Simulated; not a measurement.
Records of electronic-structure calculations.

**The stack of 1T-SnS2 under 1T-PtSe2, shifted by a third of the diagonal under a gate**

The cell holds 6 atoms: 2 S, 1 Sn, 2 Se and 1 Pt. Its edges and angles: a = 3.693 Å, b = 3.693 Å, c = 45.528 Å, α = 90.0°, β = 90.0°, γ = 120.0°. Regions: layer 1: 1T-SnS2, 3 atoms (2 S and 1 Sn); layer 2: 1T-PtSe2, 3 atoms (2 Se and 1 Pt). Vacuum lies along c.

* method: plane-wave DFT, PBE-D3(BJ), built-in PAW (and 1 further level or step)
* program: unnamed code
* settings of one run: cutoff 420 eV, 48×48×1 k-mesh, Fermi-Dirac occupations, smearing width 0.02585 eV, 2 layers, stack of 1T-SnS2 under 1T-PtSe2, shifted by a third of the diagonal, gates one, above, added electrons 0, PAW set soft 2, distance from the layer to a gate 6 Å
* cost: 12 runs, 49 min in all on 4 threads of Arm Neoverse V2, shared host (the runs of this entry)
* notes: The program’s warnings: xc potential rough in thin density. Spin-orbit coupling is left out, which matters for the bands of elements this heavy.
* gap with uncharged gates: 0.445 eV
* gate voltage at 10×10¹³ holes per cm²: -9.24 V
* gate voltage at 10×10¹³ electrons per cm²: +9.45 V
* total capacitance near 6.5×10¹³ holes per cm²: 1.77 µF/cm²

Putting 10×10¹³ holes per cm² on the layer takes -9.24 V on the gate; how far the Fermi level moves against the bands is taken for single layers without spin and with an even electron count alone. Between the first holes and the first electrons the voltage runs over 2.25 V: the drop across the plates for that charge, plus the way of the Fermi level through the region of the 0.44 eV gap. The zero of the voltage lies where the smearing puts the uncharged Fermi level.

[Hosts, paths, dates, database ids (printed as entryN), source tags and the programs' standing remarks are cut or masked in the printed files.]

[Maps of the electrostatic potential energy from the program leave out the sawtooth potential of an applied field or a dipole correction, so their vacuum need not be flat; planar profiles and work functions include it.]
